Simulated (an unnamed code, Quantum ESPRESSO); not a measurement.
# STM maps of 2H-TaSeTe, 1 layer, part 6 of 6

What would a tunnelling microscope show on 2H-TaSeTe, 1 layer at either bias?

Quantum ESPRESSO 7.5; plane-wave DFT, PBE, GBRV ultrasoft pseudopotentials; geometry and cross-check by the unnamed code with PAW datasets.

So far. Step 2 (Relaxation with the unnamed code): The relaxation lowers the energy by 87 meV an atom. Step 4 (Electrostatic potential): The vacuum slopes by 14 meV/Å, alike on both sides: the field of the images of an uncorrected polar slab, so these levels are no clean work functions.

## (12) Ground state, with smearing = fd and degauss = 0.2

One more run, with a changed input.

scf.bad.in reads:

```
&control
  prefix = 'scf.bad'
  outdir = './out'
  pseudo_dir = './pseudo'
  calculation = 'scf'
  tprnfor = .true.
/
&system
  ibrav = 0
  nat = 3
  ntyp = 3
  ecutwfc = 40
  ecutrho = 200
  occupations = 'smearing'
  smearing = 'fd'
  degauss = 0.2
  nspin = 2
  starting_magnetization(2) = 0.17
/
&electrons
  conv_thr = 1e-07
  mixing_beta = 0.4
  electron_maxstep = 60
  mixing_mode = 'local-TF'
/
ATOMIC_SPECIES
  Te  127.6000  te_pbe_v1.uspp.F.UPF
  Ta  180.9479  ta_pbe_v1.uspp.F.UPF
  Se  78.9710  se_pbe_v1.uspp.F.UPF
CELL_PARAMETERS angstrom
  3.72226000000539 0.00000000000000 0.00000000000000
  -1.86113000000269 3.22357171949533 0.00000000000000
  0.00000000000000 0.00000000000000 19.70744185140000
ATOMIC_POSITIONS crystal
  Te  0.333333333333 0.666666666667 0.413053050356
  Ta  0.000000000000 -0.000000000000 0.507979793426
  Se  0.333333333333 0.666666666667 0.585963743318
K_POINTS automatic
  12 12 1 0 0 0
```

Started as:

```bash
OMP_NUM_THREADS=1 mpirun -n 4 pw.x -nk 4 -in scf.bad.in > scf.bad.out
```

The program printed:

```text
[banner, memory and clock lines left out]
Program PWSCF v.7.5 starts
[citation notice left out]

[...]
Message from routine setup:
[...]
bravais-lattice index     =            0
     lattice parameter (alat)  =       7.0341  a.u.
     unit-cell volume          =    1595.7722 (a.u.)^3
     number of atoms/cell      =            3
     number of atomic types    =            3
     number of electrons       =        25.00
     number of Kohn-Sham states=           17
     kinetic-energy cutoff     =      40.0000  Ry
     charge density cutoff     =     200.0000  Ry
     scf convergence threshold =      1.0E-07
     mixing beta               =       0.4000
     number of iterations used =            8  local-TF  mixing
     Exchange-correlation= SLA  PW   PBE  PBE
                           (   1   4   3   4   0   0   0)

[...]
PseudoPot. # 1 for Te read from file:
     ./pseudo/te_pbe_v1.uspp.F.UPF
     Pseudo is Ultrasoft + core correction, Zval =  6.0
     Generated by new atomic code, or converted to UPF format
     Using radial grid of  891 points,  5 beta functions with:
                l(1) =   0
                l(2) =   0
                l(3) =   1
                l(4) =   1
                l(5) =   2
     Q(r) pseudized with  6 coefficients,  rinner =    1.800   1.800   1.800
                                                       1.800   1.800

     PseudoPot. # 2 for Ta read from file:
     ./pseudo/ta_pbe_v1.uspp.F.UPF
     Pseudo is Ultrasoft + core correction, Zval = 13.0
     Generated by new atomic code, or converted to UPF format
     Using radial grid of  921 points,  7 beta functions with:
                l(1) =   0
                l(2) =   0
                l(3) =   1
                l(4) =   1
                l(5) =   2
                l(6) =   2
                l(7) =   3
     Q(r) pseudized with  6 coefficients,  rinner =    1.300   1.300   1.300
                                                       1.300   1.300   1.300
                                                       1.300

     PseudoPot. # 3 for Se read from file:
     ./pseudo/se_pbe_v1.uspp.F.UPF
     Pseudo is Ultrasoft + core correction, Zval =  6.0
     Generated by new atomic code, or converted to UPF format
     Using radial grid of  877 points,  6 beta functions with:
                l(1) =   0
                l(2) =   0
                l(3) =   1
                l(4) =   1
                l(5) =   2
                l(6) =   2
     Q(r) pseudized with  8 coefficients,  rinner =    1.300   1.300   1.300
                                                       1.300   1.300

     atomic species   valence    mass     pseudopotential
     Te                6.00   127.60000     Te( 1.00)
     Ta               13.00   180.94790     Ta( 1.00)
     Se                6.00    78.97100     Se( 1.00)

     Starting magnetic structure
     atomic species   magnetization
     Te              0.000
     Ta              0.170
     Se              0.000

      6 Sym. Ops. (no inversion) found

[...]
number of k points=    19  Fermi-Dirac smearing, width (Ry)=  0.2000
[...]
Dense  grid:    76235 G-vectors     FFT dimensions: (  32,  32, 180)

     Smooth grid:    54527 G-vectors     FFT dimensions: (  30,  30, 150)

     Generating pointlists ...
     new r_m :   0.3158 (alat units)  2.2210 (a.u.) for type    1
     new r_m :   0.2928 (alat units)  2.0595 (a.u.) for type    2
     new r_m :   0.2928 (alat units)  2.0595 (a.u.) for type    3

     Initial potential from superposition of free atoms

     starting charge      24.9986, renormalised to      25.0000

     negative rho (up, down):  5.550E-02 3.928E-02
     Starting wfcs are   21 randomized atomic wfcs

     Self-consistent Calculation

     iteration #  1     ecut=    40.00 Ry     beta= 0.40
     Davidson diagonalization with overlap
     ethr =  1.00E-02,  avg # of iterations =  2.1

     negative rho (up, down):  5.356E-02 4.332E-02

     total energy              =    -213.50285576 Ry
     estimated scf accuracy    <       0.30389103 Ry

     total magnetization       =     0.40 Bohr mag/cell
     absolute magnetization    =     0.46 Bohr mag/cell

     iteration #  2     ecut=    40.00 Ry     beta= 0.40
[...]
negative rho (up, down):  5.011E-02 4.853E-02

[...]
total energy              =    -213.51264293 Ry
     estimated scf accuracy    <       0.10864372 Ry

     total magnetization       =     0.27 Bohr mag/cell
     absolute magnetization    =     0.34 Bohr mag/cell

     iteration #  3     ecut=    40.00 Ry     beta= 0.40
[...]
negative rho (up, down):  4.874E-02 4.861E-02

[...]
total energy              =    -213.52997507 Ry
     estimated scf accuracy    <       0.00366261 Ry

     total magnetization       =     0.07 Bohr mag/cell
     absolute magnetization    =     0.11 Bohr mag/cell

     iteration #  4     ecut=    40.00 Ry     beta= 0.40
[...]
negative rho (up, down):  4.811E-02 4.810E-02

[...]
total energy              =    -213.53068889 Ry
     estimated scf accuracy    <       0.00116481 Ry

     total magnetization       =     0.03 Bohr mag/cell
     absolute magnetization    =     0.05 Bohr mag/cell

     iteration #  5     ecut=    40.00 Ry     beta= 0.40
[...]
negative rho (up, down):  4.811E-02 4.814E-02

[...]
total energy              =    -213.53095862 Ry
     estimated scf accuracy    <       0.00032647 Ry

     total magnetization       =     0.01 Bohr mag/cell
     absolute magnetization    =     0.02 Bohr mag/cell

     iteration #  6     ecut=    40.00 Ry     beta= 0.40
[...]
negative rho (up, down):  4.836E-02 4.846E-02

[...]
total energy              =    -213.53094139 Ry
     estimated scf accuracy    <       0.00029254 Ry

     total magnetization       =     0.01 Bohr mag/cell
     absolute magnetization    =     0.01 Bohr mag/cell

[...]
iteration # 11     ecut=    40.00 Ry     beta= 0.40
[...]
negative rho (up, down):  4.857E-02 4.859E-02

[...]
total energy              =    -213.53097728 Ry
     estimated scf accuracy    <       0.00000399 Ry

     total magnetization       =     0.00 Bohr mag/cell
     absolute magnetization    =     0.00 Bohr mag/cell

     iteration # 12     ecut=    40.00 Ry     beta= 0.40
[...]
negative rho (up, down):  4.860E-02 4.858E-02

[...]
total energy              =    -213.53097726 Ry
     estimated scf accuracy    <       0.00000172 Ry

     total magnetization       =     0.00 Bohr mag/cell
     absolute magnetization    =     0.00 Bohr mag/cell

     iteration # 13     ecut=    40.00 Ry     beta= 0.40
[...]
negative rho (up, down):  4.860E-02 4.860E-02

[...]
total energy              =    -213.53097783 Ry
     estimated scf accuracy    <       0.00000053 Ry

     total magnetization       =     0.00 Bohr mag/cell
     absolute magnetization    =     0.00 Bohr mag/cell

     iteration # 14     ecut=    40.00 Ry     beta= 0.40
[...]
negative rho (up, down):  4.860E-02 4.860E-02

     Magnetic moment per site  (integrated on atomic sphere of radius R)
     atom   1 (R=0.316)  charge=  3.4807  magn= -0.0000
     atom   2 (R=0.293)  charge= 10.2548  magn=  0.0000
     atom   3 (R=0.293)  charge=  4.0402  magn= -0.0000

[...]
End of self-consistent calculation

 ------ SPIN UP ------------

          k = 0.0000 0.0000 0.0000 (  6729 PWs)   bands (ev):

   -67.2521 -33.9345 -33.8354 -33.8354 -14.6910 -12.7800  -5.9176  -3.0933
    -3.0933  -2.5404  -1.3673  -1.3673   0.5883   2.2909   2.2909   2.5179
     2.5179

          k = 0.0000 0.0962 0.0000 (  6759 PWs)   bands (ev):

   -67.2519 -33.9333 -33.8425 -33.8372 -14.6391 -12.7270  -5.8310  -3.3933
    -3.0880  -2.5139  -1.6526  -1.4763   0.5074   2.1328   2.3298   2.3949
     2.5211

[...]
the Fermi energy is     0.2443 ev

!    total energy              =    -213.53097786 Ry
     estimated scf accuracy    <       0.00000007 Ry
     smearing contrib. (-TS)   =      -2.42554616 Ry
     internal energy E=F+TS    =    -211.10543169 Ry

     The total energy is F=E-TS. E is the sum of the following terms:
     one-electron contribution =    -709.39148205 Ry
     hartree contribution      =     355.35492346 Ry
     xc contribution           =     -86.34445553 Ry
     ewald contribution        =     229.27558243 Ry

     total magnetization       =     0.00 Bohr mag/cell
     absolute magnetization    =     0.00 Bohr mag/cell

     convergence has been achieved in  14 iterations

     negative rho (up, down):  4.860E-02 4.860E-02

     Forces acting on atoms (cartesian axes, Ry/au):

     atom    1 type  1   force =     0.00000000    0.00000000   -0.11106775
     atom    2 type  2   force =     0.00000000    0.00000000    0.00863963
     atom    3 type  3   force =     0.00000000    0.00000000    0.10242811

     Total force =     0.151335     Total SCF correction =     0.000471

[...]
```

Hardware: 4 MPI ranks of Arm Neoverse V1, shared host.

Residual by cycle:

cycle, log10 residual and a bar from the least value:
```
        1       -0.5 ##############################
        2       -1.0 ############################
        3       -2.4 #####################
        5       -3.5 #################
        6       -3.5 ################
        7       -3.7 ################
        8       -4.1 ##############
        9       -4.2 #############
       10       -4.7 ###########
       12       -5.8 ######
       13       -6.3 ####
       14       -7.2
```

The SCF loop closed, but a setting was changed on purpose, so the numbers serve as a test and not as the result.

The fault put into the input: a smearing typed in eV where Ry are read (system.smearing = "fd" and system.degauss = 0.2).

Beside the run it was changed from:

```csv
quantity,this run,unchanged run,difference
free energy (eV),-2905.237,-2885.707,-20
SCF iterations,14,14,
```

The free energy moves by -6.5e+03 meV an atom.

The free energy holds the smearing's entropy term, so it moves with degauss by construction.

## (13) Outcome

```yaml
corrugation_minus_1_to_0_ev_current_set_at_2p5_a: 0.81 Å
corrugation_minus_1_to_0_ev_current_set_at_3p5_a: 0.57 Å
corrugation_0_to_1_ev_current_set_at_2p5_a: 1.00 Å
corrugation_0_to_1_ev_current_set_at_3p5_a: 0.29 Å
corrugation_minus_0p3_to_0_ev_current_set_at_2p5_a: 0.82 Å
corrugation_0_to_2p2_ev_current_set_at_2p5_a: 0.90 Å
corrugation_0_to_2p2_ev_current_set_at_3p5_a: 0.31 Å
```

**Reading.** The largest range of heights, 1.00 Å, belongs to the window 0 to 1 eV. For filled states (-1 to 0 eV) the brightest point lies 0.1 Å, in the plane, from a top Se atom, and the map's contrast (largest over least) is 7.5. For empty states (0 to 1 eV) the brightest point lies 0.1 Å, in the plane, from a top Se atom, and the map's contrast (largest over least) is 5.0. Corrugations from the two codes differ by at most 0.10 Å; the cause was not traced. The images are Tersoff-Hamann maps for an s-wave tip at heights below those of a real microscope, with no tip-induced band bending. Spin-orbit coupling is left out; depending on the atoms that carry the levels of interest, it can split and shift them by tenths of an eV to an eV or more.

[Logs are printed without paths, hosts, clocks, repeated set-up lines and the standing remarks that a program may print on its own settings, such as how far it seeks lower states.]

[Hosts, paths, dates, database ids (printed as entryN), source tags and the programs' standing remarks are cut or masked in the printed files.]

[Maps of the electrostatic potential energy from the unnamed code leave out the sawtooth potential of an applied field or a dipole correction, so their vacuum need not be flat; planar profiles and work functions include it.]
